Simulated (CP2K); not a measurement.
# Core excitations of propanoic acid

Where do the core excitations of propanoic acid lie (O K edge), and which settings decide that?

Calculated with CP2K 2026.2; linear-response TDDFT with core-valence separation, all-electron GAPW.

## 1. The starting structure

Bond lengths: C1–C2 1.515 Å, C2–C3 1.500 Å, C3–O4 1.346 Å, C3–O5 1.219 Å, C1–H6 1.095 Å, C1–H7 1.094 Å, C1–H8 1.095 Å, C2–H9 1.095 Å, C2–H10 1.096 Å, O4–H11 0.980 Å. Angles: C1–C2–C3 111.0°, C1–C2–H9 111.2°, C1–C2–H10 110.4°, C3–C2–H9 109.1°, C3–C2–H10 108.2°, H9–C2–H10 106.8°, C2–C1–H6 111.0°, C2–C1–H7 110.4°, C2–C1–H8 111.1°, H6–C1–H7 108.3°, H6–C1–H8 107.6°, H7–C1–H8 108.2°, C2–C3–O4 112.8°, C2–C3–O5 126.3°.

## 2. Geometry

The start structure is a rough guess, built from the bonding pattern.

Input file run.inp:

```
&GLOBAL
  PROJECT mol
  RUN_TYPE GEO_OPT
  PRINT_LEVEL LOW
  PREFERRED_DIAG_LIBRARY SCALAPACK
&END GLOBAL
&MOTION
  &GEO_OPT
    OPTIMIZER BFGS
    MAX_ITER 60
    MAX_FORCE 6.0E-4
    MAX_DR 6.0E-3
    RMS_DR 3.0E-3
  &END GEO_OPT
&END MOTION
&FORCE_EVAL
  &DFT
    BASIS_SET_FILE_NAME BASIS_MOLOPT_UZH
    POTENTIAL_FILE_NAME POTENTIAL_UZH
    CHARGE 0
    &MGRID
      CUTOFF 320
      REL_CUTOFF 40
    &END MGRID
    &SCF
      EPS_SCF 1.0E-6
      MAX_SCF 60
    &END SCF
    &XC
      &XC_FUNCTIONAL PBE
      &END XC_FUNCTIONAL
    &END XC
  &END DFT
  &SUBSYS
    &CELL
      ABC 12 12 12
      PERIODIC XYZ
    &END CELL
    &TOPOLOGY
      &CENTER_COORDINATES
      &END CENTER_COORDINATES
    &END TOPOLOGY
    &COORD
      C    -1.271800    0.454200    0.176100
      C    -0.254100   -0.357500   -0.599100
      C     1.035900   -0.466000    0.159000
      O     1.787200    0.647600    0.073800
      O     1.411900   -1.425500    0.810800
      H    -1.464300    0.007700    1.157400
      H    -2.218300    0.503300   -0.370800
      H    -0.918200    1.477400    0.340700
      H    -0.056800    0.087600   -1.580300
      H    -0.631200   -1.370000   -0.780100
      H     2.579600    0.441300    0.612600
    &END COORD
    &KIND C
      BASIS_SET TZV2P-MOLOPT-PBE-GTH-q4
      POTENTIAL GTH-PBE-q4
    &END KIND
    &KIND O
      BASIS_SET TZV2P-MOLOPT-PBE-GTH-q6
      POTENTIAL GTH-PBE-q6
    &END KIND
    &KIND H
      BASIS_SET TZV2P-MOLOPT-PBE-GTH-q1
      POTENTIAL GTH-PBE-q1
    &END KIND
  &END SUBSYS
&END FORCE_EVAL
```

Command:

```bash
$ OMP_NUM_THREADS=2 cp2k.psmp -i run.inp -o run.out
```

Numbers of over 12 decimals in the logs are rounded to 6 here.

The log of the run:

```text
 [... set-up and first SCF ...]
    15 DIIS/Diag.  0.26E-06    1.0     0.00000030       -52.7055615199 -7.74E-13
  *** SCF run converged in    15 steps ***
  Electronic density on regular grids:        -30.0000000164       -0.0000000164
  Core density on regular grids:               29.9999999983       -0.0000000017
  Total charge density on r-space grids:       -0.0000000180
  Total charge density g-space grids:          -0.0000000180
  Overlap energy of the core charge distribution:               1.8165e-06
[...]
Total charge density on r-space grids:        0.0000000719
  Total charge density g-space grids:           0.0000000719
  Overlap energy of the core charge distribution:               1.70145e-06
  Self energy of the core charge distribution:               -131.516304
  Core Hamiltonian energy:                                     39.209503
  Hartree energy:                                              53.975061
  Exchange-correlation energy:                                -14.375662
  Total energy:                                               -52.707400
 ENERGY| Total FORCE_EVAL ( QS ) energy [hartree]            -52.707400
```

The job ended after 4.6 min (2 threads of Arm Neoverse V2, shared host; peak memory 1 GiB; 7.7 min of CPU time).

The optimisation converged. Bond lengths (Å): C1–C2 1.539, C2–C3 1.509, C3–O4 1.379, C3–O5 1.221, C–H 1.096 to 1.098, O–H 0.980.

## 3. O K edge, PBEh(45%), aug-cc-pVDZ

One atom of each bonding pattern is excited: O4 (bonded to C and H) and O5 (bonded to C).

Input file run.inp:

```
&GLOBAL
  PROJECT mol
  RUN_TYPE ENERGY
  PRINT_LEVEL LOW
  PREFERRED_DIAG_LIBRARY SCALAPACK
&END GLOBAL
&FORCE_EVAL
  &DFT
    BASIS_SET_FILE_NAME EMSL_BASIS_SETS
    POTENTIAL_FILE_NAME POTENTIAL
    AUTO_BASIS RI_XAS MEDIUM
    CHARGE 0
    &MGRID
      CUTOFF 300
      REL_CUTOFF 50
      NGRIDS 5
    &END MGRID
    &QS
      METHOD GAPW
    &END QS
    &POISSON
      PERIODIC NONE
      PSOLVER WAVELET
    &END POISSON
    &SCF
      SCF_GUESS ATOMIC
      EPS_SCF 1.0E-07
      MAX_SCF 60
    &END SCF
    &XC
      &XC_FUNCTIONAL
        &HYB_GGA_XC_PBEH
          _BETA 0.45
        &END HYB_GGA_XC_PBEH
      &END XC_FUNCTIONAL
      &HF
        FRACTION 0.45
        &MEMORY
          MAX_MEMORY 3600
        &END MEMORY
      &END HF
    &END XC
    &XAS_TDP
      &DONOR_STATES
        DEFINE_EXCITED BY_INDEX
        ATOM_LIST 4 5
        STATE_TYPES 1s 1s
        N_SEARCH 5
        LOCALIZE
      &END DONOR_STATES
      TAMM_DANCOFF T
      N_EXCITED 30
      GRID O 150 200
      &KERNEL
        RI_REGION 3
        &XC_FUNCTIONAL
          &HYB_GGA_XC_PBEH
            _BETA 0.45
          &END HYB_GGA_XC_PBEH
        &END XC_FUNCTIONAL
        &EXACT_EXCHANGE
          FRACTION 0.45
        &END EXACT_EXCHANGE
      &END KERNEL
    &END XAS_TDP
    &LOCALIZE
    &END LOCALIZE
  &END DFT
  &SUBSYS
    &CELL
      ABC 13 13 13
      PERIODIC NONE
    &END CELL
    &TOPOLOGY
      &CENTER_COORDINATES
      &END CENTER_COORDINATES
    &END TOPOLOGY
    &COORD
      C    -1.287598    0.457135    0.178816
      C    -0.241774   -0.343076   -0.618314
      C     1.040735   -0.502099    0.160462
      O     1.817200    0.635432    0.095617
      O     1.374202   -1.485361    0.802431
      H    -1.512744   -0.035927    1.133571
      H    -2.221082    0.533753   -0.393142
      H    -0.930570    1.473003    0.389683
      H    -0.022633    0.166880   -1.566150
      H    -0.614691   -1.349824   -0.839600
      H     2.598955    0.450083    0.656626
    &END COORD
    &KIND C
      BASIS_SET aug-cc-pVDZ
      POTENTIAL ALL
    &END KIND
    &KIND O
      BASIS_SET aug-cc-pVDZ
      POTENTIAL ALL
    &END KIND
    &KIND H
      BASIS_SET aug-cc-pVDZ
      POTENTIAL ALL
    &END KIND
  &END SUBSYS
&END FORCE_EVAL
```

The log of the run:

```text
[banner, memory and clock lines left out]
 [... set-up lines ...]
 [... banner ...]
 TOTAL NUMBERS AND MAXIMUM NUMBERS
  Total number of            - Atomic kinds:                                   3
                             - Atoms:                                         11
                             - Shell sets:                                    70
                             - Shells:                                        75
                             - Primitive Cartesian functions:                127
                             - Cartesian basis functions:                    179
                             - Spherical basis functions:                    169
  Maximum angular momentum of the orbital basis functions:                     2
 SCF PARAMETERS         Density guess:                                    ATOMIC
                        max_scf:                                              60
                        max_scf_history:                                       0
                        max_diis:                                              4
                        eps_scf:                                        1.00E-07
                        eps_scf_history:                                0.00E+00
                        eps_diis:                                       1.00E-01
                        eps_eigval:                                     1.00E-05
                        level_shift [a.u.]:                             0.000000
                        Mixing method:                           DIRECT_P_MIXING
                        No outer SCF
 Extrapolation method: initial_guess
 Number of electrons:                                                         40
 Number of occupied orbitals:                                                 20
 Number of molecular orbitals:                                                20
 Number of orbital functions:                                                169
 Number of independent orbital functions:                                    169
 SCF WAVEFUNCTION OPTIMIZATION
  Step     Update method      Time    Convergence         Total energy    Change
     1 P_Mix/Diag. 0.40E+00    9.7     0.46987843      -269.2245025139 -2.69E+02
     2 P_Mix/Diag. 0.40E+00    2.5     0.30242135      -268.6202352964  6.04E-01
     3 P_Mix/Diag. 0.40E+00    2.5     0.18773383      -268.3662850723  2.54E-01
     4 P_Mix/Diag. 0.40E+00    2.5     0.11499004      -268.2560765619  1.10E-01
     5 P_Mix/Diag. 0.40E+00    2.4     0.07028210      -268.2056329358  5.04E-02
     6 DIIS/Diag.  0.44E-02    2.5     0.05004825      -268.1811850489  2.44E-02
     7 DIIS/Diag.  0.11E-02    2.4     0.00009930      -268.1531879325  2.80E-02
     8 DIIS/Diag.  0.98E-03    2.4     0.00356915      -268.1531884679 -5.35E-07
     9 DIIS/Diag.  0.18E-02    2.4     0.00067211      -268.1531921328 -3.66E-06
    10 DIIS/Diag.  0.32E-03    2.4     0.00025145      -268.1531936350 -1.50E-06
    11 DIIS/Diag.  0.70E-04    2.4     0.00006340      -268.1531937374 -1.02E-07
    12 DIIS/Diag.  0.32E-04    2.4     0.00001673      -268.1531937463 -8.84E-09
    13 DIIS/Diag.  0.20E-04    2.4     0.00000718      -268.1531937470 -7.50E-10
    14 DIIS/Diag.  0.81E-05    2.4     0.00000698      -268.1531937472 -1.64E-10
    15 DIIS/Diag.  0.91E-05    2.4     0.00000354      -268.1531937472 -7.90E-12
    16 DIIS/Diag.  0.12E-05    2.4     0.00000042      -268.1531937472 -3.98E-11
    17 DIIS/Diag.  0.65E-06    2.3     0.00000046      -268.1531937472 -1.82E-12
    18 DIIS/Diag.  0.24E-06    2.4     0.00000012      -268.1531937472 -1.14E-13
    19 DIIS/Diag.  0.15E-06    2.3     0.00000005      -268.1531937472  5.68E-13
  *** SCF run converged in    19 steps ***
  Electronic density on regular grids:        -30.6847549645        9.3152450355
  Core density on regular grids:               40.0000000000       -0.0000000000
  Hard and soft densities (Lebedev):         -191.5912090996     -182.2759634917
  Total Rho_soft + Rho1_hard - Rho1_soft      -40.0000005724
  Total charge density (r-space):              -0.0000005724
  Total Rho_soft + Rho0_soft (g-space):        -0.0000006507
  Overlap energy of the core charge distribution:               5.25331e-06
  Self energy of the core charge distribution:               -241.621324
  Core Hamiltonian energy:                                    -32.073959
  Hartree energy:                                              81.216732
  Exchange-correlation energy:                                 -8.740510
  Hartree-Fock Exchange energy:                               -15.345185
  GAPW| Exc from hard and soft atomic rho1:                   -11.297659
  GAPW| local Eh = 1 center integrals:                        -40.291293
  Total energy:                                              -268.153194
  !===========================================================================!
  !                              XAS TDP                                      !
  !    Starting TDDFPT driven X-rays absorption spectroscopy calculations     !
  !===========================================================================!
  # Create and initialize the XAS_TDP environment
 LOCALIZE| The spread relative to a set of orbitals is computed
 LOCALIZE| Orbitals to be localized: Those with index between          1 and        5
 LOCALIZE| Spread defined by the Berry phase operator
 LOCALIZE| Optimal unitary transformation generated by Jacobi algorithm
  XAS_TDP| Reference calculation: Restricted Closed-Shell Kohn-Sham
  XAS_TDP| Tamm-Dancoff Approximation (TDA): On
  XAS_TDP| Transition Dipole Representation: VELOCITY
  XAS_TDP| EPS_PGF_XAS: 1.0E-05 (= EPS_PGF_ORB)
  XAS_TDP| EPS_FILTER: 1.0E-10
  XAS_TDP| Radial Grid(s) Info: Kind,  na,  nr
                                   O, 150, 200
  XAS_TDP| RI Region's Radius:  3.00 Ang
  XAS_TDP| XC Kernel Functional(s) used for the kernel:
 [... set-up lines ...]
  XAS_TDP| Exact Exchange Kernel: Yes
  EXACT_EXCHANGE| Scale: 0.450
  EXACT_EXCHANGE| Potential : Coulomb
  EXACT_EXCHANGE| EPS_SCREENING: 1.0E-08
  XAS_TDP| Overlap matrix occupation:  1.00
  # Localizing core orbitals for better identification
    Spread Functional     sum_in -w_i ln(|z_in|^2)    sum_in w_i(1-|z_in|^2)
                          sum_in w_i(1-|z_in|^2)/n
    Initial Spread (Berry) :                 0.4040896538        0.4037067032
                                             0.0807413406
    Localization by iterative Jacobi rotation
    Localization  for spin   1 converged in      2 iterations
    Spread Functional     sum_in -w_i ln(|z_in|^2)    sum_in w_i(1-|z_in|^2)
                          sum_in w_i(1-|z_in|^2)/n
    Total Spread (Berry) :                   0.4021839172        0.4018050729
                                             0.0803610146
  # Diagonalize localized MOs wrt the KS matrix in the subspace of each excited
    atom for better donor state identification.
  # Assign the relevant subset of the    5  lowest energy MOs to excited atoms
                    Associated    Associated        Distance to   MO spread (Ang^2)
  Spin  MO index    atom index     atom kind    MO center (Ang)   -w_i ln(|z_ij|^2)
     1         1             4             O          1.138E-04           1.498E-02
     1         2             5             O          1.295E-04           1.498E-02
  # Integrating the xc kernel on the atomic grids ...
      Excited atom, natoms in RI_REGION:
                 4                    7
                 5                    6
  # Computing the RI 3-center Coulomb integrals ...
  # Computing the RI 3-center Exchange integrals for batch    1(/   1) of 2 atoms of kind: O
  # Start of calculations for donor state of type 1s for atom   4 of kind O
    The following localized MO(s) have been associated with the donor state(s)
    based on the overlap with the components of a minimal STO basis:
                                             Spin   MO index     overlap(sum)
                                                1          1          0.99662
    The next best overlap for spin 1 is 0.00000 for MO with index    1
    Mulliken population analysis retricted to the associated MO(s) yields:
                                                  Spin  MO index     charge
                                                     1         1      0.997
    Calculations done:
    First singlet XAS excitation energy (eV):                530.830676
  # Start of calculations for donor state of type 1s for atom   5 of kind O
    The following localized MO(s) have been associated with the donor state(s)
    based on the overlap with the components of a minimal STO basis:
                                             Spin   MO index     overlap(sum)
                                                1          2          0.99585
    The next best overlap for spin 1 is 0.00000 for MO with index    1
    Mulliken population analysis retricted to the associated MO(s) yields:
                                                  Spin  MO index     charge
                                                     1         2      0.996
    Calculations done:
    First singlet XAS excitation energy (eV):                527.457558
  !===========================================================================!
  !     End of TDDFPT driven X-rays absorption spectroscopy calculations      !
  !===========================================================================!
 ENERGY| Total FORCE_EVAL ( QS ) energy [hartree]           -268.153194
```

It took 62 s on 2 threads; peak memory 1.7 GiB; 1.8 min of CPU time.

169 basis functions. The leading line of an atom is its first one with 35 % of the strongest within 2.5 eV of its lowest line over the strength cut. The first lines with a strength over 0.0015, states within 0.01 eV together:

| atom | energy (eV) | states | strength, one atom |
| --- | --- | --- | --- |
| O4 (bonded to C and H) | 530.83 | 1 | 0.0160 |
|  | 531.35 | 1 | 0.0197 |
|  | 533.16 | 1 | 0.0076 |
|  | 533.61 | 1 | 0.0016 |
|  | 533.84 | 1 | 0.0075 |
|  | 534.09 | 1 | 0.0113 |
|  | 534.63 | 1 | 0.0036 |
| O5 (bonded to C) | 527.46 | 1 | 0.0398 |
|  | 531.10 | 1 | 0.0016 |
|  | 531.95 | 1 | 0.0027 |
|  | 532.84 | 1 | 0.0015 |
|  | 533.53 | 1 | 0.0027 |
|  | 534.09 | 1 | 0.0040 |
|  | 534.88 | 1 | 0.0017 |

On this uncorrected scale the thresholds (GW2X ionisation energy less its shift, from the run below) lie at O4 534.5 and O5 533.0 eV; lines above them are discretised continuum.

Broadened with Gaussians of full width 0.5 eV, alike atoms added (oscillator strength per eV; rows of zeros left out):

| E (eV) | sum | O4 | O5 |
| --- | --- | --- | --- |
| 527.00 | 0.007 | 0.000 | 0.007 |
| 527.25 | 0.046 | 0.000 | 0.046 |
| 527.50 | 0.073 | 0.000 | 0.073 |
| 527.75 | 0.029 | 0.000 | 0.029 |
| 528.00 | 0.003 | 0.000 | 0.003 |
| 530.25 | 0.001 | 0.001 | 0.000 |
| 530.50 | 0.009 | 0.009 | 0.000 |
| 530.75 | 0.029 | 0.029 | 0.001 |
| 531.00 | 0.034 | 0.031 | 0.003 |
| 531.25 | 0.040 | 0.037 | 0.002 |
| 531.50 | 0.030 | 0.029 | 0.001 |
| 531.75 | 0.010 | 0.006 | 0.003 |
| 532.00 | 0.006 | 0.000 | 0.006 |
| 532.25 | 0.004 | 0.000 | 0.004 |
| 532.50 | 0.003 | 0.000 | 0.003 |
| 532.75 | 0.006 | 0.002 | 0.004 |
| 533.00 | 0.015 | 0.011 | 0.004 |
| 533.25 | 0.020 | 0.014 | 0.006 |
| 533.50 | 0.019 | 0.011 | 0.008 |
| 533.75 | 0.028 | 0.021 | 0.007 |
| 534.00 | 0.040 | 0.030 | 0.009 |
| 534.25 | 0.028 | 0.021 | 0.007 |
| 534.50 | 0.019 | 0.015 | 0.004 |
| 534.75 | 0.026 | 0.022 | 0.005 |
| 535.00 | 0.023 | 0.016 | 0.007 |
| 535.25 | 0.016 | 0.009 | 0.007 |
| 535.50 | 0.021 | 0.016 | 0.006 |
| 535.75 | 0.030 | 0.020 | 0.010 |
| 536.00 | 0.026 | 0.011 | 0.015 |
| 536.25 | 0.025 | 0.006 | 0.019 |
| 536.50 | 0.031 | 0.010 | 0.020 |
| 536.75 | 0.025 | 0.016 | 0.009 |
| 537.00 | 0.024 | 0.020 | 0.004 |
| 537.25 | 0.029 | 0.021 | 0.008 |
| 537.50 | 0.025 | 0.012 | 0.013 |
| 537.75 | 0.015 | 0.004 | 0.012 |
| 538.00 | 0.013 | 0.004 | 0.009 |
| 538.25 | 0.013 | 0.005 | 0.008 |

## 4. GW2X correction, O K edge

Changed: GW2X switched on. The orbitals of the earlier run with this functional and basis are copied in, so most of the SCF is skipped.

Changes to run.inp since step 3:

```diff
@@ -25,3 +25,3 @@
     &SCF
-      SCF_GUESS ATOMIC
+      SCF_GUESS RESTART
       EPS_SCF 1.0E-07
@@ -64,2 +64,4 @@
       &END KERNEL
+      &GW2X
+      &END GW2X
     &END XAS_TDP
```

The log of the run:

```text
 [... SCF ...]
 Total energy:                                              -268.153194
 [...]
  # Start of calculations for donor state of type 1s for atom   4 of kind O
    The following localized MO(s) have been associated with the donor state(s)
    based on the overlap with the components of a minimal STO basis:
                                             Spin   MO index     overlap(sum)
                                                1          1          0.99662
    The next best overlap for spin 1 is 0.00000 for MO with index    1
    Mulliken population analysis retricted to the associated MO(s) yields:
                                                  Spin  MO index     charge
                                                     1         1      0.997
    - GW2X correction for donor MO with spin  1 and MO index    1:
                             iteration                convergence (eV)
                                     1                       17.022880
                                     2                        4.136815
                                     3                        0.089974
                                     4                        0.000036
      Final GW2X shift for this donor MO (eV):   5.264587
    Calculations done:
    First singlet XAS excitation energy (eV):                536.095259
    Ionization potentials for XPS (GW2X):                    539.735474
  # Start of calculations for donor state of type 1s for atom   5 of kind O
    The following localized MO(s) have been associated with the donor state(s)
    based on the overlap with the components of a minimal STO basis:
                                             Spin   MO index     overlap(sum)
                                                1          2          0.99585
    The next best overlap for spin 1 is 0.00000 for MO with index    1
    Mulliken population analysis retricted to the associated MO(s) yields:
                                                  Spin  MO index     charge
                                                     1         2      0.996
    - GW2X correction for donor MO with spin  1 and MO index    2:
                             iteration                convergence (eV)
                                     1                       16.510973
                                     2                        4.916314
                                     3                        0.145643
                                     4                        0.000103
      Final GW2X shift for this donor MO (eV):   4.948485
    Calculations done:
    First singlet XAS excitation energy (eV):                532.406043
    Ionization potentials for XPS (GW2X):                    537.905715
  !===========================================================================!
  !     End of TDDFPT driven X-rays absorption spectroscopy calculations      !
  !===========================================================================!
 ENERGY| Total FORCE_EVAL ( QS ) energy [hartree]           -266.870251
```

The job ended after 22 s (2 threads; peak memory 1.7 GiB; 37 s of CPU time).

The closing ENERGY line (-266.870 Ha) differs from the SCF total energy (-268.153 Ha); it is printed after the GW2X step and isn't used here.

Against PBEh(45%) in aug-cc-pVDZ, the leading lines move by +5.27 eV (O4, to 536.10) and +4.95 eV (O5, to 532.41).

| atom | GW2X shift (eV) | core ionisation energy (eV) | leading line (eV) | term value (eV) |
| --- | --- | --- | --- | --- |
| O4 | 5.26 | 539.74 | 536.10 | 3.64 |
| O5 | 4.95 | 537.91 | 532.41 | 5.50 |

[end of part 1 of 2]

[Banner, clock and machine lines of the logs are left out without a mark of their own.]

[Logs are printed without paths, hosts, clocks, repeated set-up lines and the standing remarks that a program may print on its own settings, such as how far it seeks lower states.]

[Hosts, paths, dates, database ids (printed as entryN), source tags and the programs' standing remarks are cut or masked in the printed files.]
